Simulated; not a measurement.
# 1T-ZnF2 monolayer in a perpendicular field

What dipole does a perpendicular field induce in the 1T-ZnF2 monolayer, and does the gap follow? A positive field points along +c.

Program: an electronic-structure code. Level of theory: plane-wave DFT, PBE-D3(BJ), built-in PAW. Results are calculated unless marked as measured.

## (1) Set-up

The cell holds 3 atoms: 2 F and 1 Zn. Cell: a = 2.439 Å, b = 2.439 Å, c = 35.175 Å, α = 90.0°, β = 90.0°, γ = 120.0°. Vacuum lies along c.

## (2) Relaxation

The starting cell is a guess, so the in-plane lattice and the atoms are relaxed first, with the slab cut off from its images along the normal.

input.yaml reads:

```yaml
crystal:
  lattice:
    - [2.438894, 0.0, 0.0]
    - [-1.219447, 2.1121441611, 0.0]
    - [0.0, 0.0, 35.1748651545]
  atoms:
    - { symbol: F, position: [0.6666666667, 0.3333333333, 0.4705064235] }
    - { symbol: Zn, position: [0.0, 0.0, 0.5] }
    - { symbol: F, position: [0.3333333333, 0.6666666667, 0.5294935765] }
  periodic: [true, true, false]
kpoints:
  mp_grid: { grid: [18, 18, 1] }
hamiltonian:
  xc: pbe
  dispersion: d3bj
scf:
  occupations: { method: fermi_dirac, width: 0.05 }
  convergence: { dr2_threshold: 1.0e-09 }
relax:
  f_tol: 0.004
  max_steps: 90
  cell: {}
output:
  write_potential: true
  write_density: true
  volumetric_format: npy
```

Run with:

```bash
$ dft run input.yaml --threads 2 --pin off --max-ram 3072MiB --backend cpu --events-out ev --progress --plain --runs-dir out
```

Numbers of over 12 decimals in the logs are rounded to 6 here.

Log:

```text
Warning: relax.cell: scf.convergence.dr2_threshold = 1e-9 eV is looser than the 2.0575797443e-10 eV advised for a relaxation that steers and ends on the stress (1e-10 eV for each atom of the cell: 3, times the square of relax.cell.stress_2d_tol = 0.05 N/m over 12.1 Å (the atoms' height at the walk's start and 5 Å past either face), 4.141e-2 GPa, over a crystal's default 0.05). What an SCF threshold leaves in a stress goes as its square root, and in the free energy as the threshold itself, and one threshold admits the most on a small cell: [figures from the program's tests cut] Set scf.convergence.dr2_threshold to 2.0575797443e-10 eV or tighter. [rest of the remark cut]
Engine: dft, x86_64-unknown-linux-gnu
Pseudopotentials: kind: paw
Pseudopotential: F, paw, valence charge 7, recommended cutoff 420 eV (normal), F.paw
Pseudopotential: Zn, paw, valence charge 12, recommended cutoff 420 eV (normal), Zn.paw
Functional definition: PBE
  parameter kappa = 0.804
  parameter beta = 0.066725
  exchange = pbe_x(kappa = kappa, mu = beta*pi^2/3)
  correlation = pbe_c(beta = beta)
Crystal: 3 atoms, lattice volume = 181.196 Å³
Basis set: ecut = 420 eV, 3423 PW (Γ), exchange–correlation on 36×36×480 points (8 copies of the dense FFT grid, shifted against one another)
Bands: 17, of which v1, the nominal top of the filled ones, is band 13 counted from 1 (12 counted from 0)
Symmetry: 12 space group operations
Space group: P-3m1 (ITA 164), of the structure as read, at distance tolerance 5.7e-5 Å
k-points: 37 of 324
Non-local potential: F, projectors of the file, l = 0: 2, l = 1: 2, l = 2: 1
Non-local potential: Zn, projectors of the file, l = 0: 2, l = 1: 2, l = 2: 3, l = 3: 1
PAW form: soft (Blöchl's): semilocal exchange-correlation on the pseudo side does not see the compensation charge
PAW one-centre angular grid: F, 110 points (default); XC on 64 Gauss nodes
PAW one-centre angular grid: Zn, 590 points (default); XC on 64 Gauss nodes
Initial density: superposition of atomic densities (neutral atoms: chi_scale 0, normalization atom), corrected by the library's trained network
Initial wavefunctions: pseudopotential atomic-orbital guess
Functional: x = pbe(κ = 0.804, μ = 0.219515), c = pbe(β = 0.066725)
SCF iter   1: F=—  HF=-4931.492027 eV  |F-HF|=—  |Δ(HF+E_count)|=         —  Δρ=2.12e-3  dr2=2.23e-2  ethr=1.77e-3  ⟨swp⟩=12.3  Hψ=6007  notcnv=0  defer=1
preconditioner: auto → Resta (q_TF=auto, 1.974 Å⁻¹)  ε∞=1.6  [insulator: Δε(μ)=5.892 eV  Ē_g=18.499 eV  σ=0.050 eV  W_gap=1.00  n_scr=22 (ndim 8)  ℏωp=14.1 eV  f_vac=0.857  D(μ)=0.00/eV (n_scr^D=0)  ε∞_Penn≈1.6  vacuum switching on, ρ_ref=2.5e-2 e/Å³]
SCF iter   2: F=—  HF=-4931.484657 eV  |F-HF|=—  |Δ(HF+E_count)|=   7.37e-3  Δρ=1.02e-3  dr2=2.34e-3  ethr=8.58e-5  ⟨swp⟩=4.5  Hψ=2068  notcnv=0  defer=14
SCF iter   3: F=—  HF=-4931.484573 eV  |F-HF|=—  |Δ(HF+E_count)|=   8.45e-5  Δρ=3.77e-4  dr2=3.19e-4  ethr=8.99e-6  ⟨swp⟩=4.3  Hψ=1831  notcnv=0  defer=6
SCF iter   4: F=—  HF=-4931.484794 eV  |F-HF|=—  |Δ(HF+E_count)|=   2.21e-4  Δρ=1.87e-4  dr2=4.44e-5  ethr=1.23e-6  ⟨swp⟩=4.5  Hψ=1905  notcnv=0  defer=2
SCF iter   5: F=—  HF=-4931.484945 eV  |F-HF|=—  |Δ(HF+E_count)|=   1.51e-4  Δρ=3.50e-5  dr2=1.41e-6  ethr=1.71e-7  ⟨swp⟩=5.2  Hψ=1891  notcnv=0  defer=1
SCF iter   6: F=—  HF=-4931.484933 eV  |F-HF|=—  |Δ(HF+E_count)|=   1.21e-5  Δρ=1.06e-5  dr2=1.23e-7  ethr=5.41e-9  ⟨swp⟩=3.5  Hψ=1735  notcnv=0
SCF iter   7: F=—  HF=-4931.484934 eV  |F-HF|=—  |Δ(HF+E_count)|=   1.28e-6  Δρ=1.85e-6  dr2=8.28e-9  ethr=4.73e-10  ⟨swp⟩=3.7  Hψ=1590  notcnv=0
SCF iter   8: F=-4931.484934 eV  HF=-4931.484934 eV  |F-HF|=9.46e-11  |Δ(HF+E_count)|=   1.57e-9  Δρ=3.12e-7  dr2=1.02e-10  ethr=3.85e-12  ⟨swp⟩=13.4  Hψ=6083  notcnv=0
SCF 1 converged in 8 iterations: F = -4931.484934 eV  dr2 = 1.02e-10
  greatest PAW one-centre occupation: 1.000 electrons in one spin orbital (limit 2), on the Zn atom at site 1 (counted from 0), in its partial waves of l = 2
relax step   1: F+E_penalty+E_count = -4931.48493437 eV  Δ(F+E_penalty+E_count) = +0.000e0 eV  max|allowed force component| = 8.895e0 eV/Å  Δτ_max = 0.0000 Å  P = +84.057 N/m  Ω = 181.196 Å³  fix = [c, alpha, beta]  reactions: c +0.000 N/m  (8 SCF iters, accepted)
Crystal: 3 atoms, lattice volume = 199.363 Å³
Basis set: ecut = 420 eV, 3987 PW (Γ), exchange–correlation on 36×36×480 points (8 copies of the dense FFT grid, shifted against one another)
Initial density: handed on by an earlier stage of this run
Initial wavefunctions: those handed on with the density
iter 1 solved again at ethr=6.26e-4 eV; its pass at ethr=3.10e-3 eV (dr2=1.63e-1 eV) is discarded
SCF iter   1: F=—  HF=-4934.326580 eV  |F-HF|=—  |Δ(HF+E_count)|=         —  Δρ=1.19e-2  dr2=1.62e-1  ethr=6.26e-4  ⟨swp⟩=1.9  Hψ=5574  notcnv=0
preconditioner: auto → Resta (q_TF=auto, 1.943 Å⁻¹)  ε∞=1.6  [insulator: Δε(μ)=5.338 eV  Ē_g=17.531 eV  σ=0.050 eV  W_gap=1.00  n_scr=20 (ndim 8)  ℏωp=13.4 eV  f_vac=0.856  D(μ)=0.00/eV (n_scr^D=0)  ε∞_Penn≈1.6  vacuum switching on, ρ_ref=2.2e-2 e/Å³]
SCF iter   2: F=—  HF=-4934.263689 eV  |F-HF|=—  |Δ(HF+E_count)|=   6.29e-2  Δρ=2.25e-3  dr2=5.37e-3  ethr=6.22e-4  ⟨swp⟩=4.2  Hψ=1617  notcnv=0  defer=1
SCF iter   3: F=—  HF=-4934.261746 eV  |F-HF|=—  |Δ(HF+E_count)|=   1.94e-3  Δρ=9.88e-4  dr2=9.08e-4  ethr=2.06e-5  ⟨swp⟩=3.1  Hψ=1739  notcnv=0
SCF iter   4: F=—  HF=-4934.262070 eV  |F-HF|=—  |Δ(HF+E_count)|=   3.25e-4  Δρ=4.35e-4  dr2=2.36e-4  ethr=3.49e-6  ⟨swp⟩=2.9  Hψ=1351  notcnv=0
SCF iter   5: F=—  HF=-4934.262039 eV  |F-HF|=—  |Δ(HF+E_count)|=   3.15e-5  Δρ=1.50e-4  dr2=2.10e-5  ethr=9.09e-7  ⟨swp⟩=3.0  Hψ=1522  notcnv=0
SCF iter   6: F=—  HF=-4934.262016 eV  |F-HF|=—  |Δ(HF+E_count)|=   2.25e-5  Δρ=2.75e-5  dr2=6.54e-7  ethr=8.06e-8  ⟨swp⟩=3.3  Hψ=1416  notcnv=0
SCF iter   7: F=—  HF=-4934.262005 eV  |F-HF|=—  |Δ(HF+E_count)|=   1.11e-5  Δρ=4.25e-6  dr2=2.42e-8  ethr=2.51e-9  ⟨swp⟩=3.1  Hψ=1478  notcnv=0
SCF iter   8: F=—  HF=-4934.262005 eV  |F-HF|=—  |Δ(HF+E_count)|=   4.46e-9  Δρ=2.04e-6  dr2=3.29e-9  ethr=9.32e-11  ⟨swp⟩=3.5  Hψ=1612  notcnv=0
SCF iter   9: F=-4934.262005 eV  HF=-4934.262005 eV  |F-HF|=4.99e-10  |Δ(HF+E_count)|=  1.40e-10  Δρ=8.04e-7  dr2=5.08e-10  ethr=3.85e-12  ⟨swp⟩=11.2  Hψ=5302  notcnv=0
SCF 2 converged in 9 iterations: F = -4934.262005 eV  dr2 = 5.08e-10
  greatest PAW one-centre occupation: 0.999 electrons in one spin orbital (limit 2), on the Zn atom at site 1 (counted from 0), in its partial waves of l = 2
[...]
relax step  12: F+E_penalty+E_count = -4937.10671223 eV  Δ(F+E_penalty+E_count) = -1.060e-1 eV  max|allowed force component| = 1.118e-2 eV/Å  Δτ_max = 0.0000 Å  P = +1.754 N/m  Ω = 291.334 Å³  fix = [c, alpha, beta]  reactions: c +0.000 N/m  stress off target by 1.75e0 N/m on what of the cell is left free  SCF on the basis re-selected at this cell (its energy is not comparable with the rows above)  (8 SCF iters)
relax step  13: F+E_penalty+E_count = -4937.11661057 eV  Δ(F+E_penalty+E_count) = -9.898e-3 eV  max|allowed force component| = 8.353e-4 eV/Å  Δτ_max = 0.0189 Å  P = +0.687 N/m  Ω = 298.453 Å³  energy of the carried Pulay correction = -5.233e-3 eV  fix = [c, alpha, beta]  reactions: c +0.000 N/m  (7 SCF iters, accepted)
relax step  14: F+E_penalty+E_count = -4937.11484900 eV  Δ(F+E_penalty+E_count) = +1.762e-3 eV  max|allowed force component| = 2.998e-3 eV/Å  Δτ_max = 0.0151 Å  P = -0.059 N/m  Ω = 303.874 Å³  energy of the carried Pulay correction = -9.938e-3 eV  fix = [c, alpha, beta]  reactions: c -0.000 N/m  (8 SCF iters, accepted)
relax step  15: F+E_penalty+E_count = -4937.11533705 eV  Δ(F+E_penalty+E_count) = -4.880e-4 eV  max|allowed force component| = 2.903e-3 eV/Å  Δτ_max = 0.0020 Å  P = -0.009 N/m  Ω = 303.378 Å³  energy of the carried Pulay correction = -9.480e-3 eV  fix = [c, alpha, beta]  reactions: c -0.000 N/m  (6 SCF iters, accepted)
relax step  16: F+E_penalty+E_count = -4937.12576307 eV  Δ(F+E_penalty+E_count) = -1.043e-2 eV  max|allowed force component| = 4.233e-3 eV/Å  Δτ_max = 0.0000 Å  P = +0.083 N/m  Ω = 303.378 Å³  fix = [c, alpha, beta]  reactions: c +0.000 N/m  stress off target by 8.25e-2 N/m on what of the cell is left free  SCF on the basis re-selected at this cell (its energy is not comparable with the rows above)  (7 SCF iters)
relax step  17: F+E_penalty+E_count = -4937.12539714 eV  Δ(F+E_penalty+E_count) = +3.659e-4 eV  max|allowed force component| = 1.585e-4 eV/Å  Δτ_max = 0.0023 Å  P = +0.006 N/m  Ω = 304.052 Å³  energy of the carried Pulay correction = -4.292e-4 eV  fix = [c, alpha, beta]  reactions: c +0.000 N/m  (6 SCF iters, accepted)
iter 1 solved again at ethr=2.15e-7 eV; its pass at ethr=3.10e-3 eV (dr2=5.60e-5 eV) is discarded
SCF iter   1: F=—  HF=-4937.125605 eV  |F-HF|=—  |Δ(HF+E_count)|=         —  Δρ=1.82e-5  dr2=5.77e-8  ethr=2.15e-7  ⟨swp⟩=4.9  Hψ=7472  notcnv=0
preconditioner: auto → Resta (q_TF=auto, 1.811 Å⁻¹)  ε∞=1.5  [insulator: Δε(μ)=4.560 eV  Ē_g=15.210 eV  σ=0.050 eV  W_gap=1.00  n_scr=20 (ndim 8)  ℏωp=10.9 eV  f_vac=0.862  D(μ)=0.00/eV (n_scr^D=0)  ε∞_Penn≈1.5  vacuum switching on, ρ_ref=1.7e-2 e/Å³]
SCF iter   2: F=—  HF=-4937.125741 eV  |F-HF|=—  |Δ(HF+E_count)|=   1.36e-4  Δρ=9.09e-6  dr2=2.85e-8  ethr=2.22e-10  ⟨swp⟩=3.7  Hψ=1699  notcnv=0
SCF iter   3: F=—  HF=-4937.125810 eV  |F-HF|=—  |Δ(HF+E_count)|=   6.83e-5  Δρ=3.83e-6  dr2=3.45e-9  ethr=1.10e-10  ⟨swp⟩=2.3  Hψ=1162  notcnv=0
iter 4 met the thresholds in force, and the SCF goes on: an eigenvalue changes by 7.75 meV, over its tolerance of 1.02 meV (output.eigenvalues, Limitations)
SCF iter   4: F=-4937.125839 eV  HF=-4937.125838 eV  |F-HF|=2.16e-7  |Δ(HF+E_count)|=   2.88e-5  Δρ=1.99e-7  dr2=6.77e-11  ethr=3.85e-12  ⟨swp⟩=19.4  Hψ=6475  notcnv=0
iter 5 met the thresholds in force, and the SCF goes on: an eigenvalue changes by 8.03 meV, over its tolerance of 1.03 meV (output.eigenvalues, Limitations)
SCF iter   5: F=-4937.125839 eV  HF=-4937.125838 eV  |F-HF|=2.01e-7  |Δ(HF+E_count)|=   1.46e-8  Δρ=1.20e-7  dr2=1.70e-11  ethr=1.00e-12  ⟨swp⟩=5.7  Hψ=3771  notcnv=0
Mixer restart at iter 5: flushing history
SCF iter   6: F=-4937.125839 eV  HF=-4937.125839 eV  |F-HF|=5.55e-11  |Δ(HF+E_count)|=   2.01e-7  Δρ=5.16e-8  dr2=5.85e-12  ethr=1.00e-12  ⟨swp⟩=9.4  Hψ=4626  notcnv=0
SCF 18 converged in 6 iterations: F = -4937.125839 eV  dr2 = 5.85e-12
relax step  18: F+E_penalty+E_count = -4937.12583866 eV  Δ(F+E_penalty+E_count) = -4.415e-4 eV  max|allowed force component| = 2.525e-4 eV/Å  Δτ_max = 0.0000 Å  P = +0.010 N/m  Ω = 304.052 Å³  fix = [c, alpha, beta]  reactions: c +0.000 N/m  stress off target by 9.78e-3 N/m on what of the cell is left free  SCF on the basis re-selected at this cell (its energy is not comparable with the rows above)  (6 SCF iters)
basis re-selected at this cell: Δ(F+E_penalty+E_count) = -4.415e-4 eV, ΔP = +0.003 N/m vs the last step (what re-selecting the basis moved, of the pressure what is left beyond the Pulay correction that the steps carried, after the strain that the cell walked since its last selection, with what the two solves' SCF thresholds leave and, on support functions, any second-order correction that the steps lacked; it is no m [...]
WARN: The output density's exchange-correlation potential varies sharply where the density is thin. Do not read a vacuum level from v_tot or v_xc, or from such a field of the output density. On a cell that repeats whose density bears no net charge and no dipole along the vacuum's axis use v_es (v_loc + v_h of the components); under efield.dipole_correction with no amplitude use v_es + v_field, which holds any externa [...]
SCF converged after 6 iterations
an eigenvalue changed by more than its tolerance at an iteration that met the thresholds in force, so the SCF went on 2 times, its first undamped step at iteration 5: the last check found none over its tolerance
Free energy (F): -4937.125839 eV
Harris-Foulkes:  -4937.125839 eV  (|F-HF|=5.55e-11)
Internal energy: -4937.125839 eV  (E = F + TS)
E sigma→0 (E₀):  -4937.125839 eV
Fermi energy:    -6.694112 eV
--- Per-component energies (eV) ---
  E_band       = -371.109155
  E_kinetic    = 542.489466
  E_local      = -58217.329751  (includes V_loc(G=0)·N_el)
  E_nonlocal   = 771.131373
  E_hartree    = 28665.210779
  E_xc         = -294.046829
  E_vxc        = -253.086104  (∫ρ·V_xc dr)
  E_paw        = -2238.106086  (= ΣΔE_a)
  E_vpaw       = -544.739099  (= ΣTr[D̂ρ^β])
  E_aug_tail   = 0.003691  (compensation charges beyond the density's cutoff)
  E_ewald      = 25833.755852
  E_disp       = -0.234335  (pairwise vdW)
  E_smearing   = -0.000000  (= −TS)
  E_closure    = -0.000000  (closes the sum)
  Σ components = -4937.125839   (vs F -4937.125839, Δ=0.00e0)
--- Forces (eV/Å), atoms counted from 1 ---
  atom   1  F      0.00000000    -0.00000000     0.00025248
  atom   2  Zn     0.00000000     0.00000000     0.00000000
  atom   3  F     -0.00000000     0.00000000    -0.00025248
  max |Σ_I F_I| component: 1.73e-18 eV/Å
--- 2D stress c σ (N/m, compression-positive) ---
        0.009776      -0.000000      -0.000000
       -0.000000       0.009776      -0.000000
       -0.000000      -0.000000       0.000000
  P = ½ c Tr σ = 0.0098 N/m
--- Band table (eV; the first three rows and the last of 37) ---
  k-point 0: bands = [... 9 lower, -10.5389, -10.2579, -9.0581, -9.0581, -4.4977, -1.2266 (-1.2266°), -0.1112, 0.1011]
  k-point 1: bands = [... 9 lower, -10.4941, -10.2355, -9.1116, -9.0671, -4.3869, -1.1489 (-1.1489°), -0.0528, 0.1651]
  k-point 2: bands = [... 9 lower, -10.4615, -10.1758, -9.2589, -9.0900, -4.0732, -0.9253 (-0.9253°), 0.1214, 0.3562]
  k-point 36: bands = [... 9 lower, -10.9597, -10.9597, -9.3862, -9.3862, -0.0869, 3.3714, 3.3714, 3.4704]
  ° read free of the cell's end (the report's vacuum.weakly_bound_levels)
--- Relaxed structure (14 steps of the walk, 14 accepted, 4 SCFs on fresh bases) ---
  F+E_penalty+E_count = -4937.12583866 eV   max|allowed force component| = 2.525e-4 eV/Å   (the final SCF, on the basis selected at the relaxed cell)
  cell:  # Å, volume = 304.0520 Å³
    - [3.159311, 0, 0]
    - [-1.579656, 2.736044, 0]
    - [0, 0, 35.1748651545]
  atoms:
    - { symbol: F, position: [0.666667, 0.333333, 0.471973] }
    - { symbol: Zn, position: [0, 0, 0.500000] }
    - { symbol: F, position: [0.333333, 0.666667, 0.528027] }
```

Elapsed: 68 s, on 2 threads of Intel Xeon Platinum 8488C (Sapphire Rapids), shared host; peak memory 0.66 GiB.

Relaxation path:

| step | energy less that of the first step (eV) | largest force component (eV/Å) | volume (Å³) |
| --- | --- | --- | --- |
| 1 | 0.0000 | 8.8952 | 181.20 |
| 2 | -2.7771 | 4.5193 | 199.36 |
| 3 | -4.2097 | 1.6310 | 218.43 |
| 4 | -4.6682 | 0.3100 | 237.90 |
| 5 | -4.6996 | 0.0071 | 246.21 |
| 6 | -4.6997 | 0.0049 | 246.07 |
| 7 | -4.6998 | 0.0000 | 246.04 |
| 8* | -5.1789 | 0.1004 | 246.04 |
| 9 | -5.4386 | 0.0027 | 266.99 |
| 10 | -5.5187 | 0.0053 | 288.86 |
| 11 | -5.5158 | 0.0028 | 291.33 |
| 12* | -5.6218 | 0.0112 | 291.33 |
| 13 | -5.6317 | 0.0008 | 298.45 |
| 14 | -5.6299 | 0.0030 | 303.87 |
| 15 | -5.6304 | 0.0029 | 303.38 |
| 16* | -5.6408 | 0.0042 | 303.38 |
| 17 | -5.6405 | 0.0002 | 304.05 |
| 18* | -5.6409 | 0.0003 | 304.05 |

Relaxation steps marked * repeat the geometry before them on a plane-wave basis chosen anew for their cell, so energy and pressure can jump there.

Forces are held to the 12 operations that the run works with; a distortion that breaks them can't arise in this run.

| cell as run | before | after | change |
| --- | --- | --- | --- |
| a (Å) | 2.439 | 3.159 | +29.5 % |
| b (Å) | 2.439 | 3.159 | +29.5 % |

The atoms that moved most (Å, along periodic axes as changes of fractional coordinates times the final cell, across vacuum about the mean position):

| atom | dx | dy | dz | length |
| --- | --- | --- | --- | --- |
| F3 | 0.000 | 0.000 | -0.052 | 0.052 |
| F1 | 0.000 | 0.000 | 0.052 | 0.052 |

The relaxed structure:

```xyz
3
Lattice="3.1593 0.0000 0.0000 -1.5797 2.7360 0.0000 0.0000 0.0000 35.1749" Properties=species:S:1:pos:R:3
F     1.5797    0.9120   16.6016
Zn    0.0000    0.0000   17.5874
F     0.0000    1.8240   18.5733
```

Numbers from this step:

* gap on the k-mesh: 4.560 eV

The lattice constant a goes from 2.439 to 3.159 Å.

[end of part 1 of 2]

[Logs are printed without paths, hosts, clocks, repeated set-up lines and the standing remarks that a program may print on its own settings, such as how far it seeks lower states.]

[Hosts, paths, dates, database ids (printed as entryN), source tags and the programs' standing remarks are cut or masked in the printed files.]

[Maps of the electrostatic potential energy from the program leave out the sawtooth potential of an applied field or a dipole correction, so their vacuum need not be flat; planar profiles and work functions include it.]
